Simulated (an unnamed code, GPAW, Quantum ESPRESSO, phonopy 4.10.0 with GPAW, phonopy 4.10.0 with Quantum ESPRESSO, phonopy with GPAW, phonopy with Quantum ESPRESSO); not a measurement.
**Rb3TeBr (Pm-3m): converging finite-displacement phonons**

Wanted: convergence of finite-displacement phonons of Rb3TeBr (Pm-3m).

Method: DFT PBE, scalar-relativistic, plane waves, JTH PAW pseudopotentials (first level), in Quantum ESPRESSO 7.5.

The structure was built from a prototype and need not be the compound's stable phase.

**1. The starting structure**

The structure is cubic, space group Pm-3m (No. 221). Conventional cell: a = 7.087 Å, b = 7.087 Å, c = 7.087 Å, α = 90.00°, β = 90.00°, γ = 90.00°. Nearest to Te lie 6 Rb at 3.54 Å. Nearest to Rb lie 2 Te at 3.54 Å. Farther neighbours and most contacts between anions are not listed.

**2. A first look**

A cheap run with smearing and empty bands tells whether the crystal has a gap, which sets the smearing width and the k meshes later on.

This step: DFT PBE, scalar-relativistic, plane waves, PAW; PAW set soft_1 (unnamed code).

File input.yaml:

```yaml
crystal:
  lattice:
    - [7.087, 0.0, 0.0]
    - [0.0, 7.087, 0.0]
    - [0.0, 0.0, 7.087]
  atoms:
    - { symbol: Br, position: [0.0, 0.0, 0.0] }
    - { symbol: Te, position: [0.5, 0.5, 0.5] }
    - { symbol: Rb, position: [0.5, 0.5, 0.0] }
    - { symbol: Rb, position: [0.5, 0.0, 0.5] }
    - { symbol: Rb, position: [0.0, 0.5, 0.5] }
kpoints:
  mp_grid: { grid: [4, 4, 4] }
hamiltonian:
  xc: pbe
  pseudopotentials: { kind: paw, paw: { folder: soft_1 } }
scf:
  occupations: { method: gaussian, width: 0.1 }
output:
  forces: true
  stress: true
  eigenvalues: true
```

Launch:

```console
$ dft run input.yaml --threads 2 --pin off --max-ram 5120MiB --backend cpu --events-out ev --progress --plain --runs-dir out
```

Numbers of over 12 decimals in the logs are rounded to 6 here.

The log of the run:

```text
Engine: dft, aarch64-unknown-linux-gnu
Pseudopotentials: kind: paw
Pseudopotential: Br, paw, valence charge 7, recommended cutoff 420 eV (normal), soft_1/Br.paw
Pseudopotential: Te, paw, valence charge 16, recommended cutoff 420 eV (normal), soft_1/Te.paw
Pseudopotential: Rb, paw, valence charge 9, recommended cutoff 420 eV (normal), soft_1/Rb.paw
Functional definition: PBE
  parameter kappa = 0.804
  parameter beta = 0.066725
  exchange = pbe_x(kappa = kappa, mu = beta*pi^2/3)
  correlation = pbe_c(beta = beta)
Crystal: 5 atoms, lattice volume = 355.949 Å³
Basis set: ecut = 420 eV, 6979 PW (Γ), exchange–correlation on 96×96×96 points (8 copies of the dense FFT grid, shifted against one another)
Bands: 30, of which v1, the nominal top of the filled ones, is band 25 counted from 1 (24 counted from 0)
Symmetry: 48 space group operations
Space group: Pm-3m (ITA 221), of the structure as read, at distance tolerance 7.1e-5 Å
[...]
--- Forces (eV/Å), atoms counted from 1 ---
  atom   1  Br    -0.00000000     0.00000000     0.00000000
  atom   2  Te     0.00000000    -0.00000000    -0.00000000
  atom   3  Rb    -0.00000000    -0.00000000     0.00000000
  atom   4  Rb    -0.00000000    -0.00000000    -0.00000000
  atom   5  Rb     0.00000000     0.00000000    -0.00000000
  max |Σ_I F_I| component: 3.28e-29 eV/Å
--- Stress (GPa, compression-positive) ---
       -0.467684       0.000000       0.000000
        0.000000      -0.467684       0.000000
        0.000000       0.000000      -0.467684
  P = ⅓ Tr σ = -0.4677 GPa (-4.677 kbar)
--- Band table (eV; the first three rows and the last of 10) ---
  k-point 0: bands = [... 21 lower, -0.3319, 0.7112, 0.7112, 0.7112, 2.2989, 4.1866, 4.1866, 4.7595, ... 1 higher]
  k-point 1: bands = [... 21 lower, -0.3308, 0.3686, 0.6822, 0.6822, 2.6701, 4.1586, 4.4375, 4.8476, ... 1 higher]
  k-point 2: bands = [... 21 lower, -0.3295, 0.0864, 0.6540, 0.6540, 3.3856, 3.5423, 4.9596, 4.9960, ... 1 higher]
  k-point 9: bands = [... 21 lower, -0.3620, 0.0276, 0.0276, 0.0276, 4.6198, 4.7205, 4.7205, 4.7205, ... 1 higher]
[key lines of the parts left out:]
SCF converged after 10 iterations
Free energy (F): -19570.666388 eV
Fermi energy:    1.508592 eV
```

It took 3.3 s on 2 threads of Arm Neoverse V1, shared host; peak memory 0.53 GiB; 6.4 s of CPU time.

Numbers from this step:

```
pressure          : -0.4677 GPa
gap on the k-mesh : 1.588 eV
volume per atom   : 71.19 Å³
```

A gap of 1.6 eV opens on this mesh, so the crystal is taken as an insulator; the start stands at -0.47 GPa.

**3. Relaxing the cell, Quantum ESPRESSO PBE**

A level has its own equilibrium cell, which is sought here; levels that aren't relaxed below take the first one's cell. Plane waves with JTH PAW potentials: the basis doesn't move with the atoms and converges with the cutoff.

This step: DFT PBE, scalar-relativistic, plane waves, JTH PAW pseudopotentials (Quantum ESPRESSO 7.5).

File relax.py:

```python
import os
import numpy as np
from ase.io import read, write
from ase.calculators.espresso import Espresso, EspressoProfile
from ase.constraints import FixSymmetry
from ase.optimize import BFGS
from ase.filters import FrechetCellFilter

def calculator(label):
    return Espresso(profile=EspressoProfile(command='mpirun -n 2 pw.x -nk 2', pseudo_dir=os.path.abspath('pseudo')), directory=label,
                    pseudopotentials={'Br': 'Br.upf', 'Te': 'Te.upf', 'Rb': 'Rb.upf'}, kpts=(4, 4, 4),
                    input_data=dict(ecutwfc=54.0, ecutrho=270.0, occupations='smearing', smearing='gaussian', degauss=0.002, conv_thr=1e-10,
                                    mixing_beta=0.7, electron_maxstep=200, tprnfor=True, tstress=True))

atoms = read('POSCAR')
atoms.set_constraint(FixSymmetry(atoms, symprec=1e-3))
atoms.calc = calculator('relax')
opt = BFGS(FrechetCellFilter(atoms), trajectory='relax.traj')
if not opt.run(fmax=0.002, steps=80):
    raise RuntimeError('relaxation not converged')
print('cell', atoms.cell.cellpar().round(4), 'volume per atom', round(atoms.get_volume() / len(atoms), 4))
```

File POSCAR:

```
Br Te Rb
 1.0000000000000000
     7.0869999999999997    0.0000000000000000    0.0000000000000000
     0.0000000000000000    7.0869999999999997    0.0000000000000000
     0.0000000000000000    0.0000000000000000    7.0869999999999997
 Br  Te  Rb 
   1   1   3
Direct
  0.0000000000000000  0.0000000000000000  0.0000000000000000
  0.5000000000000000  0.5000000000000000  0.5000000000000000
  0.5000000000000000  0.5000000000000000  0.0000000000000000
  0.5000000000000000  0.0000000000000000  0.5000000000000000
  0.0000000000000000  0.5000000000000000  0.5000000000000000
```

Launch:

```console
$ python relax.py
```

The log of the run:

```text
[clock times left out]
Step          Energy          fmax
BFGS:    0   -17512.295661        0.174651
BFGS:    1   -17512.296851        0.170931
BFGS:    2   -17512.328627        0.023945
BFGS:    3   -17512.328571        0.001167
cell [ 6.9424  6.9424  6.9424 90.     90.     90.    ] volume per atom 66.9217
```

Relaxation path:

```tsv
step	energy less that of the first step (eV)	volume (Å³)
1	0.0000	355.95
2	-0.0012	355.42
3	-0.0330	331.79
4	-0.0329	334.61
```

```tsv
conventional cell, symmetrised	before	after	change
a (Å)	7.087	6.942	-2.0 %
b (Å)	7.087	6.942	-2.0 %
c (Å)	7.087	6.942	-2.0 %
volume (Å³/atom)	71.19	66.92	-6.0 %
```

The relaxed structure:

```
CELL_PARAMETERS angstrom
6.94244 0.00000 0.00000
0.00000 6.94244 0.00000
0.00000 0.00000 6.94244
ATOMIC_POSITIONS crystal
Br 0.00000 0.00000 0.00000
Te 0.50000 0.50000 0.50000
Rb 0.50000 0.50000 0.00000
Rb 0.50000 0.00000 0.50000
Rb 0.00000 0.50000 0.50000
```

Numbers from this step:

| Quantity | Value |
| --- | --- |
| volume per atom | 66.92 Å³ |

The cutoff is raised for this step, since the stress converges more slowly than the forces and a low one would shrink the cell.

**4. Displaced cells, Quantum ESPRESSO PBE (own cell)**

At the zone centre all cells move alike, so single atoms of the unit cell are moved, by 0.02 Å along the few directions that symmetry leaves unlike. A plane-wave run of another program serves as the yardstick of the series.

File forces.py:

```python
import os
import numpy as np
from ase.io import read, write
from ase.calculators.espresso import Espresso, EspressoProfile
from glob import glob

def calculator(label):
    return Espresso(profile=EspressoProfile(command='mpirun -n 2 pw.x -nk 2', pseudo_dir=os.path.abspath('pseudo')), directory=label,
                    pseudopotentials={'Br': 'Br.upf', 'Te': 'Te.upf', 'Rb': 'Rb.upf'}, kpts=(4, 4, 4),
                    input_data=dict(ecutwfc=40.0, ecutrho=200.0, occupations='smearing', smearing='gaussian', degauss=0.002, conv_thr=1e-10,
                                    mixing_beta=0.7, electron_maxstep=200, tprnfor=True, tstress=False))

forces = []
for name in sorted(glob('POSCAR-*')):
    atoms = read(name, format='vasp')
    atoms.calc = calculator(name.replace('POSCAR', 'disp'))
    forces.append(atoms.get_forces())
    print(name, 'energy', round(atoms.get_potential_energy(), 6), 'eV  largest force', round(float(abs(forces[-1]).max()), 5), 'eV/A', flush=True)
np.save('forces.npy', np.array(forces))
```

File POSCAR:

```
Br Te Rb
 1.0000000000000000
     6.9424413000000014    0.0000000000000000    0.0000000000000000
     0.0000000000000000    6.9424413000000014    0.0000000000000000
     0.0000000000000000    0.0000000000000000    6.9424413000000014
 Br  Te  Rb 
   1   1   3
Direct
  0.0000000000000000  0.0000000000000000  0.0000000000000000
  0.4999999999999999  0.4999999999999999  0.4999999999999999
  0.4999999999999999  0.4999999999999999  0.0000000000000000
  0.4999999999999999  0.0000000000000000  0.4999999999999999
  0.0000000000000000  0.4999999999999999  0.4999999999999999
```

File displace.py:

```python
import phonopy
from phonopy.interface.calculator import read_crystal_structure, write_supercells_with_displacements

cell, info = read_crystal_structure('POSCAR', interface_mode='vasp')
ph = phonopy.Phonopy(cell, supercell_matrix=[1, 1, 1], primitive_matrix='P')
ph.generate_displacements(distance=0.02)
write_supercells_with_displacements('vasp', ph.supercell, ph.supercells_with_displacements)
ph.save('phonopy_disp.yaml')
print(len(ph.supercells_with_displacements), 'displaced supercells of', len(ph.supercell), 'atoms')
```

Launch:

```console
$ python displace.py
$ python forces.py
```

The log of the run:

```text
POSCAR-001 energy -17512.332934 eV  largest force 0.00842 eV/A
POSCAR-002 energy -17512.332289 eV  largest force 0.05397 eV/A
POSCAR-003 energy -17512.33252 eV  largest force 0.0445 eV/A
```

The largest force components lie between 0.0084 and 0.054 eV/Å. The forces are taken at 40 Ry, well under the cutoff of the relaxation, so they carry a larger basis error.

**5. Force constants by phonopy, Quantum ESPRESSO PBE (own cell)**

Forces over shifts give the constants, symmetry fills in the rest, and the drift of the forces is removed so that the acoustic modes vanish at Γ.

File phonons.py:

```python
import numpy as np
import phonopy

ph = phonopy.load('phonopy_disp.yaml', produce_fc=False, is_nac=False)
f = np.load('forces.npy')
ph.forces = f - f.mean(axis=1, keepdims=True)
ph.produce_force_constants()
ph.symmetrize_force_constants()
ph.run_qpoints([[0, 0, 0]])
print('THz', np.round(ph.qpoints.frequencies[0], 3))
ph.set_irreps([0, 0, 0], degeneracy_tolerance=0.05)
ph.show_irreps()
```

Launch:

```console
$ python phonons.py
```

The log of the run:

```text
THz [-1.483 -1.483 -1.483 -0.565 -0.565 -0.565 -0.    -0.    -0.     1.295
  1.295  1.295  3.645  3.645  3.645]

-------------------------------
  Irreducible representations
-------------------------------
q-point: [0. 0. 0.]
Point group: m-3m
Point group at q-point: m-3m

Original rotation matrices:

     1         2         3         4         5         6
 --------  --------  --------  --------  --------  --------
  1  0  0  -1  0  0   0 -1  0   0  1  0  -1  0  0   1  0  0
  0  1  0   0 -1  0   1  0  0  -1  0  0   0 -1  0   0  1  0
  0  0  1   0  0 -1   0  0  1   0  0 -1   0  0  1   0  0 -1

     7         8         9        10        11        12
 --------  --------  --------  --------  --------  --------
  0  1  0   0 -1  0   1  0  0  -1  0  0   0 -1  0   0  1  0
 -1  0  0   1  0  0   0 -1  0   0  1  0  -1  0  0   1  0  0
  0  0  1   0  0 -1   0  0 -1   0  0  1   0  0 -1   0  0  1

    13        14        15        16        17        18
 --------  --------  --------  --------  --------  --------
 -1  0  0   1  0  0   0  1  0   0 -1  0   0  0  1   0  0 -1
  0  1  0   0 -1  0   1  0  0  -1  0  0   1  0  0  -1  0  0
  0  0 -1   0  0  1   0  0 -1   0  0  1   0  1  0   0 -1  0

    19        20        21        22        23        24
 --------  --------  --------  --------  --------  --------
  0  0  1   0  0 -1   0  0  1   0  0 -1   0  0  1   0  0 -1
  0 -1  0   0  1  0  -1  0  0   1  0  0   0  1  0   0 -1  0
  1  0  0  -1  0  0   0 -1  0   0  1  0  -1  0  0   1  0  0

    25        26        27        28        29        30
 --------  --------  --------  --------  --------  --------
  0  0 -1   0  0  1   0  0 -1   0  0  1   0  0 -1   0  0  1
  1  0  0  -1  0  0   0 -1  0   0  1  0  -1  0  0   1  0  0
  0 -1  0   0  1  0  -1  0  0   1  0  0   0  1  0   0 -1  0

    31        32        33        34        35        36
 --------  --------  --------  --------  --------  --------
  0  0 -1   0  0  1   0  1  0   0 -1  0   1  0  0  -1  0  0
[...]
37        38        39        40        41        42
 --------  --------  --------  --------  --------  --------
[...]
43        44        45        46        47        48
 --------  --------  --------  --------  --------  --------
[...]
Transformation matrix:

 1.000  0.000  0.000
 0.000  1.000  0.000
 0.000  0.000  1.000

Rotation matrices after transformation matrix:

     E         i        C4        S4       C4^2       sgh
 --------  --------  --------  --------  --------  --------
[...]
C4        S4       C4^2       sgh       C2        sgd
 --------  --------  --------  --------  --------  --------
[...]
C4^2       sgh       C2        sgd       C3        S6
 --------  --------  --------  --------  --------  --------
[...]
C2        sgd       C3        S6        C4        S4
 --------  --------  --------  --------  --------  --------
[...]
C3        S6        C2        sgd       C3        S6
 --------  --------  --------  --------  --------  --------
[...]
C4        S4        C3        S6        C4        S4
 --------  --------  --------  --------  --------  --------
[...]
0  1  0   0 -1  0   0  0  1   0  0 -1   0  0  1   0  0 -1
  1  0  0  -1  0  0   1  0  0  -1  0  0   0 -1  0   0  1  0

    C3        S6        C2        sgd       C3        S6
 --------  --------  --------  --------  --------  --------
  0 -1  0   0  1  0  -1  0  0   1  0  0   0 -1  0   0  1  0
  0  0  1   0  0 -1   0  0  1   0  0 -1   0  0 -1   0  0  1
 -1  0  0   1  0  0   0  1  0   0 -1  0   1  0  0  -1  0  0

    C2        sgd       C3        S6        C4        S4
 --------  --------  --------  --------  --------  --------
 -1  0  0   1  0  0   0  1  0   0 -1  0   1  0  0  -1  0  0
  0  0 -1   0  0  1   0  0 -1   0  0  1   0  0 -1   0  0  1
  0 -1  0   0  1  0  -1  0  0   1  0  0   0  1  0   0 -1  0

Character table:

  1 (  -1.483): T1u
    ( 3,   0.0) ( 3, 180.0) ( 1,   0.0) ( 1, 180.0) ( 1, 180.0) ( 1,   0.0)
    ( 1,   0.0) ( 1, 180.0) ( 1, 180.0) ( 1,   0.0) ( 1, 180.0) ( 1,   0.0)
    ( 1, 180.0) ( 1,   0.0) ( 1, 180.0) ( 1,   0.0) ( 0,   0.0) ( 0,   0.0)
    ( 1, 180.0) ( 1,   0.0) ( 0,   0.0) ( 0,   0.0) ( 1,   0.0) ( 1, 180.0)
    ( 0,   0.0) ( 0,   0.0) ( 1, 180.0) ( 1,   0.0) ( 0,   0.0) ( 0,   0.0)
    ( 1,   0.0) ( 1, 180.0) ( 0,   0.0) ( 0,   0.0) ( 1,   0.0) ( 1, 180.0)
    ( 0,   0.0) ( 0,   0.0) ( 1, 180.0) ( 1,   0.0) ( 0,   0.0) ( 0,   0.0)
    ( 1, 180.0) ( 1,   0.0) ( 0,   0.0) ( 0,   0.0) ( 1,   0.0) ( 1, 180.0)

  4 (  -0.565): T2u
    ( 3,   0.0) ( 3, 180.0) ( 1, 180.0) ( 1,   0.0) ( 1, 180.0) ( 1,   0.0)
    ( 1, 180.0) ( 1,   0.0) ( 1, 180.0) ( 1,   0.0) ( 1,   0.0) ( 1, 180.0)
    ( 1, 180.0) ( 1,   0.0) ( 1,   0.0) ( 1, 180.0) ( 0,   0.0) ( 0,   0.0)
    ( 1,   0.0) ( 1, 180.0) ( 0,   0.0) ( 0,   0.0) ( 1, 180.0) ( 1,   0.0)
    ( 0,   0.0) ( 0,   0.0) ( 1,   0.0) ( 1, 180.0) ( 0,   0.0) ( 0,   0.0)
    ( 1, 180.0) ( 1,   0.0) ( 0,   0.0) ( 0,   0.0) ( 1, 180.0) ( 1,   0.0)
    ( 0,   0.0) ( 0,   0.0) ( 1,   0.0) ( 1, 180.0) ( 0,   0.0) ( 0,   0.0)
    ( 1,   0.0) ( 1, 180.0) ( 0,   0.0) ( 0,   0.0) ( 1, 180.0) ( 1,   0.0)

  7 (  -0.000): T1u
[...]
10 (   1.295): T1u
[...]
13 (   3.645): T1u
    ( 3,   0.0) ( 3, 180.0) ( 1,   0.0) ( 1, 180.0) ( 1, 180.0) ( 1,   0.0)
    ( 1,   0.0) ( 1, 180.0) ( 1, 180.0) ( 1,   0.0) ( 1, 180.0) ( 1,   0.0)
    ( 1, 180.0) ( 1,   0.0) ( 1, 180.0) ( 1,   0.0) ( 0,   0.0) ( 0,   0.0)
    ( 1, 180.0) ( 1,   0.0) ( 0,   0.0) ( 0,   0.0) ( 1,   0.0) ( 1, 180.0)
    ( 0,   0.0) ( 0,   0.0) ( 1, 180.0) ( 1,   0.0) ( 0,   0.0) ( 0,   0.0)
    ( 1,   0.0) ( 1, 180.0) ( 0,   0.0) ( 0,   0.0) ( 1,   0.0) ( 1, 180.0)
    ( 0,   0.0) ( 0,   0.0) ( 1, 180.0) ( 1,   0.0) ( 0,   0.0) ( 0,   0.0)
    ( 1, 180.0) ( 1,   0.0) ( 0,   0.0) ( 0,   0.0) ( 1,   0.0) ( 1, 180.0)
```

Numbers from this step:

```
highest optical zone-centre mode (no LO-TO term) : 121.6 cm⁻¹
lowest optical zone-centre mode                  : -49.46 cm⁻¹
```

No LO-TO term; unit eigenvectors of the mass-weighted matrix. Modes at Γ, with each element's share of the kinetic energy (negative means imaginary):

```tsv
mode	frequency (cm⁻¹)	symmetry	Br %	Te %	Rb %
1	-49.5	T1u	67	0	33
2	-49.5	T1u	67	0	33
3	-49.5	T1u	67	0	33
4	-18.8	T2u	0	0	100
5	-18.8	T2u	0	0	100
6	-18.8	T2u	0	0	100
7	0.0	T1u	17	28	55
8	0.0	T1u	17	28	55
9	0.0	T1u	17	28	55
10	43.2	T1u	16	38	46
11	43.2	T1u	16	38	46
12	43.2	T1u	16	38	46
13	121.6	T1u	0	34	66
14	121.6	T1u	0	34	66
15	121.6	T1u	0	34	66
```

Displacements in mode 3 (-49.5 cm⁻¹), the largest set to 1:
```
Br1  0.00 -0.17  1.00
Te2  0.00 -0.01  0.03
Rb3  0.00  0.08 -0.02
Rb4  0.00  0.00 -0.48
Rb5  0.00  0.08 -0.48
```

Displacements in mode 13 (121.6 cm⁻¹), the largest set to 1:
```
Br1  0.00  0.00 -0.01
Te2  0.00  0.18 -0.59
Rb3  0.00  0.02  1.00
Rb4  0.00 -0.31 -0.06
Rb5  0.00  0.02 -0.06
```

The lowest optical mode at Γ is imaginary, 49i cm⁻¹.

**6. Displaced cells, k mesh 5×5×5**

Forces are sums over the zone, so the k mesh is scanned at a fixed cell. Plane waves don't move with the atoms and converge with the cutoff; the PAW setups add fixed atomic parts.

This step: DFT PBE, scalar-relativistic, plane waves, GPAW PAW setups (GPAW 26.7.0).

File forces.py:

```python
import os
import numpy as np
from ase.io import read, write
from gpaw import GPAW, PW, FermiDirac
from glob import glob
from ase.parallel import parprint, world

def calculator(label):
    return GPAW(mode=PW(500), xc='PBE', kpts={'size': (5, 5, 5), 'gamma': True}, occupations=FermiDirac(0.01),
                convergence={'forces': 1e-4, 'density': 1e-7}, maxiter=200, txt=label + '.txt')

forces = []
for name in sorted(glob('POSCAR-*')):
    atoms = read(name, format='vasp')
    atoms.calc = calculator(name.replace('POSCAR', 'disp'))
    forces.append(atoms.get_forces())
    parprint(name, 'energy', round(atoms.get_potential_energy(), 6), 'eV  largest force', round(float(abs(forces[-1]).max()), 5), 'eV/A', flush=True)
if world.rank == 0:
    np.save('forces.npy', np.array(forces))
```

POSCAR is that of step 4.

displace.py is that of step 4.

Launch:

```console
$ python displace.py
$ mpirun -n 2 gpaw python forces.py
```

The log of the run:

```text
POSCAR-001 energy -12.888017 eV  largest force 0.00556 eV/A
POSCAR-002 energy -12.887448 eV  largest force 0.05271 eV/A
POSCAR-003 energy -12.887685 eV  largest force 0.04258 eV/A
```

The largest force components lie between 0.0056 and 0.053 eV/Å.

**7. Force constants by phonopy, k mesh 5×5×5**

phonons.py is that of step 5.

Launch:

```console
$ python phonons.py
```

The log of the run:

```text
THz [-1.267 -1.267 -1.267 -0.703 -0.703 -0.703  0.     0.     0.     1.297
  1.297  1.297  3.578  3.578  3.578]

-------------------------------
  Irreducible representations
-------------------------------
q-point: [0. 0. 0.]
Point group: m-3m
Point group at q-point: m-3m

Original rotation matrices:

     1         2         3         4         5         6
 --------  --------  --------  --------  --------  --------
  1  0  0  -1  0  0   0 -1  0   0  1  0  -1  0  0   1  0  0
  0  1  0   0 -1  0   1  0  0  -1  0  0   0 -1  0   0  1  0
  0  0  1   0  0 -1   0  0  1   0  0 -1   0  0  1   0  0 -1

     7         8         9        10        11        12
 --------  --------  --------  --------  --------  --------
[...]
13        14        15        16        17        18
 --------  --------  --------  --------  --------  --------
[...]
37        38        39        40        41        42
[...]
43        44        45        46        47        48
[...]
Transformation matrix:

 1.000  0.000  0.000
 0.000  1.000  0.000
[...]
C2        sgd       C3        S6        C4        S4
[...]
C3        S6        C2        sgd       C3        S6
[...]
C4        S4        C3        S6        C4        S4
[...]
C3        S6        C2        sgd       C3        S6
 --------  --------  --------  --------  --------  --------
[...]
C2        sgd       C3        S6        C4        S4
 --------  --------  --------  --------  --------  --------
[...]
0  0 -1   0  0  1   0  0 -1   0  0  1   0  0 -1   0  0  1
  0 -1  0   0  1  0  -1  0  0   1  0  0   0  1  0   0 -1  0

Character table:

  1 (  -1.267): T1u
    ( 3,   0.0) ( 3, 180.0) ( 1,   0.0) ( 1, 180.0) ( 1, 180.0) ( 1,   0.0)
    ( 1,   0.0) ( 1, 180.0) ( 1, 180.0) ( 1,   0.0) ( 1, 180.0) ( 1,   0.0)
    ( 1, 180.0) ( 1,   0.0) ( 1, 180.0) ( 1,   0.0) ( 0,   0.0) ( 0,   0.0)
[...]
4 (  -0.703): T2u
[...]
7 (  -0.000): T1u
[...]
10 (   1.297): T1u
[...]
13 (   3.578): T1u
[...]
( 0,   0.0) ( 0,   0.0) ( 1, 180.0) ( 1,   0.0) ( 0,   0.0) ( 0,   0.0)
    ( 1, 180.0) ( 1,   0.0) ( 0,   0.0) ( 0,   0.0) ( 1,   0.0) ( 1, 180.0)
```

The highest optical mode goes from 121.6 cm⁻¹ in the first run to 119.4 cm⁻¹ in the same cell.

[end of part 1 of 2]

[Host names and launcher messages were left out of these logs when they were recorded.]

[Logs are printed without paths, hosts, clocks, repeated set-up lines and the standing remarks that a program may print on its own settings, such as how far it seeks lower states.]

[Hosts, paths, dates, database ids (printed as entryN), source tags and the programs' standing remarks are cut or masked in the printed files.]
